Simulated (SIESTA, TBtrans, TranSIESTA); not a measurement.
# Green-function transport: 3 layers of graphene between Ni(111) leads, 2.1 Å off each face, part 3 of 4

How much does the conductance of 3 layers of graphene between Ni(111) leads, 2.1 Å off each face change when one lead's moments are turned? The current runs along the third cell vector; the first and last atoms are layers of the leads.

SIESTA 5.4.2, TranSIESTA 5.4.2 and TBtrans 5.4.2; LDA, numerical atomic orbitals (SZP), PseudoDojo norm-conserving files converted to PSML; Green functions with half-infinite leads (the session's first sound run).

So far. Step 2 (Bulk run of the lead): SIESTA lists orbital radii in bohr. The longest on the lead's atoms, 6.13 bohr, is 3.24 Å, so two such orbitals overlap up to 6.49 Å; the nearest atoms of layers two apart are 14.30 Å apart. The projectors of the pseudopotentials let the Hamiltonian reach a little farther than the overlap. Step 3 (Self-consistent junction, 0 V, case parallel): The open region is not held to a fixed charge; it ends 1.9e-5 electron under neutrality, which is small.

## (4) T(E) at 0 V, case parallel

This step: LDA, numerical atomic orbitals (SZP), PseudoDojo norm-conserving files converted to PSML; open system by non-equilibrium Green functions (TBtrans 5.4.2).

With the Hamiltonian fixed, the transmission follows on an energy grid along the real axis; no further self-consistency is needed.

File TBT.fdf:

```
TS.Voltage 0 eV
%block TBT.k
  20 0 0 0.0
  0 20 0 0.0
  0 0 1 0.0
%endblock TBT.k
%block TBT.Contour.line
  from -1.02 eV to 1.02 eV
  delta 0.04 eV
  method mid-rule
%endblock TBT.Contour.line
TBT.T.Bulk true
TBT.DOS.Gf true
TBT.T.Eig 0
TBT.Elecs.Eta 0.0001 eV
%include DEV.fdf
```

Run with:

```bash
$ OMP_NUM_THREADS=1 mpirun -n 4 tbtrans TBT.fdf > parallel.tbt0.out
```

The program printed:

```text
[set-up: chosen lines alone; mixer, timer, moment and ruler lines and repeats of a warning are left out throughout]
                           *  WELCOME TO TBtrans  *
reinit: Reading from file TBT.fdf
reinit: System Label: DEV
tbt: Number of transport k-points = 202
tbt: Electronic temperature (reference)             =  300.0000 K
tbt: No applied bias
tbt:           >> Electrodes <<
tbt: >> Left
tbt:   Chemical shift                               =    0.000000 eV
tbt:   Electronic temperature                       =  300.000000 K
tbt:   Electrode self-energy imaginary Eta          =  0.1000E-03 eV
tbt: >> Right
tbt:   Chemical shift                               =    0.000000 eV
tbt:   Electronic temperature                       =  300.000000 K
tbt:   Electrode self-energy imaginary Eta          =  0.1000E-03 eV
ts:              >> TBtrans contour <<
 Left principal cell is perfect!
 Right principal cell is perfect!
Region (13): [A]-device
  [ 7 -- 19 ]
  [ 1 -- 6 ]
  [ 7 -- 9 ]
  [ 20 -- 25 ]
  [ 17 -- 19 ]
Region (5): [TRI] device region
tbt: [memory] sum of electrode and sparse: 5.787 MB
tbt: Estimated file size of DEV.TBT_UP.nc: 11.958 MB
[...]
Currents (ensure entire Fermi function window):
Left -> Right, V [V] / I [A]:  0.00000     V /  0.00000     A
Left -> Right, V [V] / P [W]:  0.00000     V /  0.00000     W
[...]
tbt: Estimated file size of DEV.TBT_DN.nc: 11.958 MB
[...]
Currents (ensure entire Fermi function window):
Left -> Right, V [V] / I [A]:  0.00000     V /  0.00000     A
Left -> Right, V [V] / P [W]:  0.00000     V /  0.00000     W
```

Run time: 4.2 min. Hardware: 4 MPI ranks of Arm Neoverse V1, shared host; peak memory 0.27 GiB.

Numbers from this step:

| Quantity | Value |
| --- | --- |
| transmission of spin up | 4.02e-4 |
| transmission of spin down | 0.02466 |
| open channels, spin up | 0.6370 |
| open channels, spin down | 1.889 |
| conductance | 0.01207 G₀ |
| conductance per area | 1.74e13 S/m² |

Each spin. The transmission by energy, zero at the Fermi level:

```
energy (eV)       up     down
     -1.000   4.0e-4   2.9e-4
     -0.920   4.5e-4   3.3e-4
     -0.880   5.6e-4   2.3e-4
     -0.800   5.7e-4   2.8e-4
     -0.720   7.9e-4   3.5e-4
     -0.640  0.00128   3.1e-4
     -0.600  0.00235   2.5e-4
     -0.520  0.00634   2.8e-4
     -0.480   0.0184   5.8e-4
     -0.440  0.00235   5.0e-4
     -0.360   3.8e-4   3.4e-4
     -0.320   3.7e-4   3.4e-4
     -0.240   3.6e-4   5.5e-4
     -0.160   3.9e-4  0.00122
     -0.120   3.9e-4  0.00463
     -0.040   3.9e-4   0.0154
      0.000   4.0e-4   0.0247
      0.040   4.1e-4   0.0295
      0.120   4.8e-4   0.0227
      0.160   5.4e-4   0.0109
      0.240   5.9e-4  0.00208
      0.320   4.9e-4   7.1e-4
      0.360   3.6e-4   6.2e-4
      0.440   2.6e-4   4.4e-4
      0.520   2.9e-4   4.8e-4
      0.600   4.8e-4   6.0e-4
      0.640   6.2e-4   5.6e-4
      0.720  0.00126   4.0e-4
      0.800  0.00960  0.00135
      0.880  0.00859  0.00632
      0.920   0.0107  0.00930
      0.960   0.0243   0.0164
      1.000   0.0155   0.0196
```

At the mean Fermi level; k in fractions of b1, b2. Transmission by k, spin up, the first 40 of 202 rows:

```csv
k1,k2,weight,t
-0.45,3.32e-17,0.005,0.001106
-0.4,4.54e-17,0.005,2.41e-5
-0.35,-1.37e-17,0.005,2.44e-4
-0.3,-1.43e-18,0.005,5.37e-4
-0.25,1.05e-17,0.005,7.61e-4
-0.2,2.27e-17,0.005,8.59e-4
-0.15,-7.17e-19,0.005,7.63e-4
-0.1,1.14e-17,0.005,4.15e-4
-0.05,5.68e-18,0.005,1.48e-12
0,0,0.0025,2.12e-15
0.5,-2.10e-17,0.0025,0.003467
-0.45,0.05,0.005,0.0023
-0.4,0.05,0.005,2.54e-4
-0.35,0.05,0.005,1.00e-4
-0.3,0.05,0.005,3.79e-4
-0.25,0.05,0.005,6.53e-4
-0.2,0.05,0.005,8.30e-4
-0.15,0.05,0.005,8.56e-4
-0.1,0.05,0.005,6.69e-4
-0.05,0.05,0.005,2.88e-4
0,0.05,0.005,1.48e-12
0.05,0.05,0.005,1.48e-12
0.1,0.05,0.005,2.88e-4
0.15,0.05,0.005,6.69e-4
0.2,0.05,0.005,8.56e-4
0.25,0.05,0.005,8.30e-4
0.3,0.05,0.005,6.53e-4
0.35,0.05,0.005,3.79e-4
0.4,0.05,0.005,1.00e-4
0.45,0.05,0.005,2.54e-4
0.5,0.05,0.005,0.0023
-0.45,0.1,0.005,7.06e-13
-0.4,0.1,0.005,1.53e-12
-0.35,0.1,0.005,7.51e-5
-0.3,0.1,0.005,1.75e-4
-0.25,0.1,0.005,4.76e-4
-0.2,0.1,0.005,7.31e-4
-0.15,0.1,0.005,8.68e-4
-0.1,0.1,0.005,8.53e-4
-0.05,0.1,0.005,6.69e-4
```

Mulliken DOS an atom, spin up over height of the atomic layer and energy from the Fermi level.

Ten even steps from '_' (0.00 states/eV) to '@' (2.77 states/eV), each cell a mean:
```
____________________
____________________
____________________
____________________
____________________
____________________
____________________
____________________
__..__________....__
____________________
____________________
____________________
____________________
____________________
......______::......
....::______::......
====**______%%##++++
@@%%##______**@@@@@@
##@@##______**%%####
==++++______++++==++
====++______++++====
==--++______==--====
```
Columns: height of the atomic layer (Å) from 13.2 to 34.2 (not evenly spaced); rows upwards: energy from the Fermi level (eV) from -1 to 1.

At the mean Fermi level; k in fractions of b1, b2. Transmission by k, spin down, the first 40 of 202 rows:

```csv
k1,k2,weight,t
-0.45,3.32e-17,0.005,5.07e-5
-0.4,4.54e-17,0.005,6.17e-5
-0.35,-1.37e-17,0.005,4.01e-4
-0.3,-1.43e-18,0.005,6.63e-4
-0.25,1.05e-17,0.005,8.89e-4
-0.2,2.27e-17,0.005,0.001027
-0.15,-7.17e-19,0.005,0.001007
-0.1,1.14e-17,0.005,7.25e-4
-0.05,5.68e-18,0.005,2.10e-4
0,0,0.0025,6.02e-10
0.5,-2.10e-17,0.0025,1.47e-4
-0.45,0.05,0.005,7.99e-4
-0.4,0.05,0.005,7.19e-4
-0.35,0.05,0.005,4.08e-4
-0.3,0.05,0.005,8.02e-4
-0.25,0.05,0.005,8.00e-4
-0.2,0.05,0.005,9.73e-4
-0.15,0.05,0.005,0.001035
-0.1,0.05,0.005,9.11e-4
-0.05,0.05,0.005,5.76e-4
0,0.05,0.005,2.10e-4
0.05,0.05,0.005,2.10e-4
0.1,0.05,0.005,5.76e-4
0.15,0.05,0.005,9.11e-4
0.2,0.05,0.005,0.001035
0.25,0.05,0.005,9.73e-4
0.3,0.05,0.005,8.00e-4
0.35,0.05,0.005,8.02e-4
0.4,0.05,0.005,4.08e-4
0.45,0.05,0.005,7.19e-4
0.5,0.05,0.005,8.00e-4
-0.45,0.1,0.005,5.88e-4
-0.4,0.1,0.005,0.006313
-0.35,0.1,0.005,1.89e-5
-0.3,0.1,0.005,0.002092
-0.25,0.1,0.005,0.001478
-0.2,0.1,0.005,9.28e-4
-0.15,0.1,0.005,0.001022
-0.1,0.1,0.005,0.00101
-0.05,0.1,0.005,9.11e-4
```

Mulliken DOS an atom, spin down over height of the atomic layer and energy from the Fermi level.

Values in states/eV, 22 rows by 10 columns, each cell a mean:
```
0.18 0.16 0.12 0.02 0.10 0.03 0.13 0.17 0.17 0.21
0.29 0.27 0.13 0.02 0.05 0.05 0.24 0.41 0.37 0.37
0.21 0.25 0.12 0.02 0.02 0.03 0.17 0.32 0.24 0.18
0.20 0.25 0.14 0.02 0.01 0.03 0.21 0.28 0.20 0.17
0.16 0.20 0.12 0.02 0.00 0.02 0.17 0.23 0.16 0.16
0.16 0.22 0.13 0.01 0.00 0.01 0.15 0.21 0.15 0.18
0.38 0.32 0.15 0.01 0.00 0.01 0.17 0.36 0.39 0.48
0.97 0.82 0.39 0.02 0.00 0.01 0.32 0.69 0.83 1.02
1.60 1.45 1.17 0.05 0.02 0.02 0.79 1.13 1.58 1.58
1.93 1.89 1.54 0.08 0.05 0.08 1.70 2.07 2.27 2.29
2.24 2.12 2.50 0.16 0.05 0.13 2.02 2.04 1.94 1.74
1.46 1.74 1.43 0.07 0.02 0.10 1.45 1.82 1.38 1.27
0.88 1.36 1.12 0.03 0.01 0.05 1.16 1.42 0.90 1.14
1.30 1.35 1.27 0.02 0.00 0.02 1.20 1.41 1.21 1.20
0.82 0.93 0.96 0.02 0.00 0.02 0.95 1.00 0.82 0.96
1.07 1.00 1.23 0.02 0.00 0.02 1.36 1.12 1.07 1.15
1.58 1.08 1.45 0.02 0.00 0.02 1.49 1.20 1.57 1.53
1.21 0.97 1.33 0.02 0.00 0.02 1.53 1.24 1.23 1.45
1.30 1.24 1.54 0.03 0.00 0.02 1.59 1.16 1.26 1.23
1.44 1.14 1.47 0.03 0.00 0.02 1.36 0.99 1.47 1.12
1.24 1.03 1.19 0.03 0.00 0.04 2.64 2.07 2.46 1.88
0.87 0.78 0.87 0.02 0.00 0.03 1.66 1.31 1.44 1.17
```
Columns: height of the atomic layer (Å) from 13.2 to 34.2 (not evenly spaced); rows upwards: energy from the Fermi level (eV) from -1 to 1.

Each spin. Open channels of the lead against energy, zero at the Fermi level:

```csv
energy (eV),up,down
-1.000,1.71,1.12
-0.920,1.68,1.30
-0.800,1.80,1.53
-0.720,1.95,1.57
-0.600,1.99,1.44
-0.520,1.13,1.61
-0.440,0.695,1.46
-0.320,0.666,1.43
-0.240,0.607,1.58
-0.160,0.667,1.58
-0.040,0.637,1.70
0.000,0.637,1.89
0.040,0.667,1.86
0.160,0.697,1.70
0.240,0.726,1.32
0.320,0.727,1.01
0.440,0.727,0.681
0.520,0.727,0.637
0.600,0.757,0.637
0.720,0.742,0.667
0.800,0.772,0.667
0.920,0.787,0.756
1.000,0.787,0.727
```

Each spin; device region. The density of states by energy, zero at the Fermi level; read off at these points; values in states/eV:

```
energy (eV)     up  down
     -1.000   8.54  5.57
     -0.960   8.94  6.35
     -0.880   10.1  8.82
     -0.840   9.63  8.42
     -0.800   9.83  9.06
     -0.720   11.7  9.72
     -0.680   17.5  9.05
     -0.640   18.9  9.68
     -0.560   14.6  8.99
     -0.520   11.8  9.98
     -0.440   4.75  8.43
     -0.400   1.64  7.83
     -0.360   1.93  6.53
     -0.320   6.20  6.08
     -0.280   2.41  7.25
     -0.240   1.34  8.89
     -0.200   1.31  10.2
     -0.120   1.14  7.20
     -0.080   1.11  9.69
     -0.040   1.08  10.9
      0.000   1.07  12.9
      0.040   1.18  14.1
      0.080   1.25  18.1
      0.120   1.30  14.5
      0.200   1.93  11.3
      0.240   1.92  9.14
      0.280   1.56  6.83
      0.360   1.26  3.59
      0.400   1.27  2.52
      0.440   1.06  1.89
      0.520   1.01  1.30
      0.560  0.982  1.37
      0.640   1.09  1.25
      0.680   1.08  1.44
      0.720   1.06  1.75
      0.800   1.64  1.44
      0.840   1.40  2.31
      0.880   1.37  2.73
      0.960   1.32  1.46
      1.000   1.16  1.28
```

The conductance is 0.0121 G0. By hand: With G0 = 2e²/h = 77.48 µS, G = 0.0121 × 77.48 µS = 0.935 µS, a resistance of 1.07 MΩ a cell. Per area that is a resistance of 0.0574 Ω µm². The largest transmission for spin up lies at k = (0.50, -0.00), 0.0035. The largest transmission for spin down lies at k = (-0.45, 0.40), 0.37.

## (5) The second electrode, moments turned, case antiparallel

This step: LDA, numerical atomic orbitals (SZP), PseudoDojo norm-conserving files converted to PSML; periodic bulk run (SIESTA 5.4.2).

System of this step: principal layer of the right lead, moments turned. It takes space group Fm-3m (No. 225, cubic). The conventional cell has a = 3.520 Å, b = 3.520 Å, c = 3.520 Å, α = 90.00°, β = 90.00°, γ = 90.00°. Nearest to Ni lie 12 Ni at 2.49 Å.

With opposed moments the two leads differ, so the upper one needs an electrode run of its own, started with the moments turned.

File ELECR.fdf:

```
SystemLabel ELECR
NumberOfAtoms 6
NumberOfSpecies 2
%block ChemicalSpeciesLabel
  1 28 Ni
  2 6 C
%endblock ChemicalSpeciesLabel
LatticeConstant 1.0 Ang
%block LatticeVectors
  2.489016 0.000000 0.000000
  1.244508 2.155551 0.000000
  0.000000 0.000000 12.193638
%endblock LatticeVectors
AtomicCoordinatesFormat Ang
%block AtomicCoordinatesAndAtomicSpecies
  0.000000 0.000000 1.016136 1
  1.244508 0.718517 3.048409 1
  2.489016 1.437034 5.080682 1
  0.000000 0.000000 7.112955 1
  1.244508 0.718517 9.145228 1
  2.489016 1.437034 11.177501 1
%endblock AtomicCoordinatesAndAtomicSpecies
%block DM.InitSpin
  1 -0.70
  2 -0.70
  3 -0.70
  4 -0.70
  5 -0.70
  6 -0.70
%endblock DM.InitSpin
XC.Functional LDA
XC.Authors PW92
PAO.BasisSize SZP
PAO.EnergyShift 0.01 Ry
PAO.SplitNorm 0.15
Mesh.Cutoff 300 Ry
ElectronicTemperature 300 K
Spin polarized
MaxSCFIterations 200
SCF.MustConverge true
SCF.DM.Tolerance 0.0001
SCF.H.Tolerance 0.001 eV
SCF.Mixer.Method Pulay
SCF.Mixer.Weight 0.05
SCF.Mixer.History 10
WriteMullikenPop 1
%block kgrid.MonkhorstPack
  10 0 0 0.0
  0 10 0 0.0
  0 0 8 0.0
%endblock kgrid.MonkhorstPack
Diag.ParallelOverK true
TS.HS.Save true
TS.DE.Save true
```

Run with:

```bash
$ OMP_NUM_THREADS=1 mpirun -n 4 siesta ELECR.fdf > antiparallel.lead2.out
```

The program printed:

```text
[set-up: chosen lines alone; mixer, timer, moment and ruler lines and repeats of a warning are left out throughout]
                           *  WELCOME TO SIESTA  *
reinit: Reading from file ELECR.fdf
reinit: System Label: ELECR
Semicore shell(s) with  8 electrons included in the valence for Ni
# WARNING: This information might be incomplete!
siesta: System type = bulk
initatomlists: Number of atoms, orbitals, and projectors:      6    78   108
redata: Spin configuration                          = collinear
redata: Mesh Cutoff                                 =   300.0000 Ry
redata: Max. number of SCF Iter                     =      200
Total number of electrons:   108.000000
siesta: k-grid: Number of k-points = 449
Attempting to read DM from file... Failed...
InitMesh: MESH = 24 x 24 x 128 = 73728
InitMesh: Mesh cutoff (required, used) =   300.000   304.548 Ry
[...]
iscf     Eharris(eV)        E_KS(eV)     FreeEng(eV)     dDmax    Ef(eV) dHmax(eV)
   scf:    1   -27351.744166   -27356.873196   -27356.895030  0.903784 -1.286167  7.878984
   scf:    2   -27359.665105   -27358.296647   -27358.318688  0.014843 -1.543023  6.949641
   scf:    3   -27364.722999   -27363.119528   -27363.143847  0.095621 -3.420211  0.231491
   scf:    4   -27363.136224   -27363.132577   -27363.156661  0.004498 -3.322605  0.302427
   scf:    5   -27363.133767   -27363.134409   -27363.158423  0.003817 -3.276093  0.290363
   scf:    6   -27363.143190   -27363.139594   -27363.163704  0.002124 -3.315966  0.076497
   scf:    7   -27363.140541   -27363.140140   -27363.164245  0.000592 -3.327884  0.034991
   scf:    8   -27363.140352   -27363.140266   -27363.164346  0.000418 -3.333409  0.023795
   scf:    9   -27363.140284   -27363.140289   -27363.164344  0.000375 -3.338023  0.015070
   scf:   10   -27363.140446   -27363.140368   -27363.164378  0.000394 -3.335484  0.006535
mix: Pulay -- inversion failed, > SVD [rank/size] 7 / 9
   scf:   11   -27363.140385   -27363.140377   -27363.164381  0.000059 -3.334778  0.003988
   scf:   12   -27363.140380   -27363.140379   -27363.164382  0.000026 -3.334206  0.001972
   scf:   13   -27363.140385   -27363.140382   -27363.164382  0.000024 -3.333807  0.002003
   scf:   14   -27363.140392   -27363.140387   -27363.164382  0.000033 -3.333299  0.000042
SCF Convergence by DM+H criterion
max |DM_out - DM_in|         :     0.0000332188
max |H_out - H_in|      (eV) :     0.0000417197
SCF cycle converged after 14 iterations
[...]
siesta: E_KS(eV) =           -27363.1404
[...]
Max    0.005872    constrained
[...]
siesta: Final energy (eV):
siesta:  Band Struct. =   -3995.305072
siesta:       Kinetic =   13001.910764
siesta:       Hartree =    7691.849340
siesta:         Edftu =       0.000000
siesta:       Eso     =       0.000000
siesta:    Ext. field =       0.000000
siesta:         Exch. =   -3212.631419
siesta:         Corr. =    -254.158078
siesta:     Bulk bias =       0.000000
siesta:   Exch.-corr. =   -3466.789497
siesta:  Ion-electron =  -28766.765674
siesta:       Ion-ion =  -15823.345320
siesta:       Ekinion =       0.000000
siesta: D3 dispersion =       0.000000
siesta:         Total =  -27363.140387
siesta:         Fermi =      -3.333299
[...]
WARNING: BASIS_ENTHALPY and BASIS_HARRIS_ENTHALPY files are deprecated. They will be removed in future releases.
[...]
Mulliken Atomic Populations:
Atom #   charge [q] valence [e]      Sz [e]  Species
     1     0.000007   17.999993   -0.706364  Ni
     2    -0.000014   18.000014   -0.706360  Ni
     3     0.000007   17.999993   -0.706364  Ni
     4     0.000007   17.999993   -0.706364  Ni
     5    -0.000014   18.000014   -0.706360  Ni
     6     0.000007   17.999993   -0.706364  Ni
-------------------------------------------
 Total     0.000000               -4.238174
[...]
Job completed
Job completed
```

Run time: 22 s. Hardware: 4 MPI ranks; peak memory 0.69 GiB.

Numbers from this step:

* orbitals: 78

Mulliken moment by atom:

```csv
atom,Mulliken moment (μB)
Ni1,-0.706
Ni2,-0.706
Ni3,-0.706
Ni4,-0.706
Ni5,-0.706
Ni6,-0.706
```

[end of part 3 of 4]

[Logs are printed without paths, hosts, clocks, repeated set-up lines and the standing remarks that a program may print on its own settings, such as how far it seeks lower states.]

[Hosts, paths, dates, database ids (printed as entryN), source tags and the programs' standing remarks are cut or masked in the printed files.]

[The hand estimate by Mott's formula is printed only where it lies within 25 % of the full integral.]
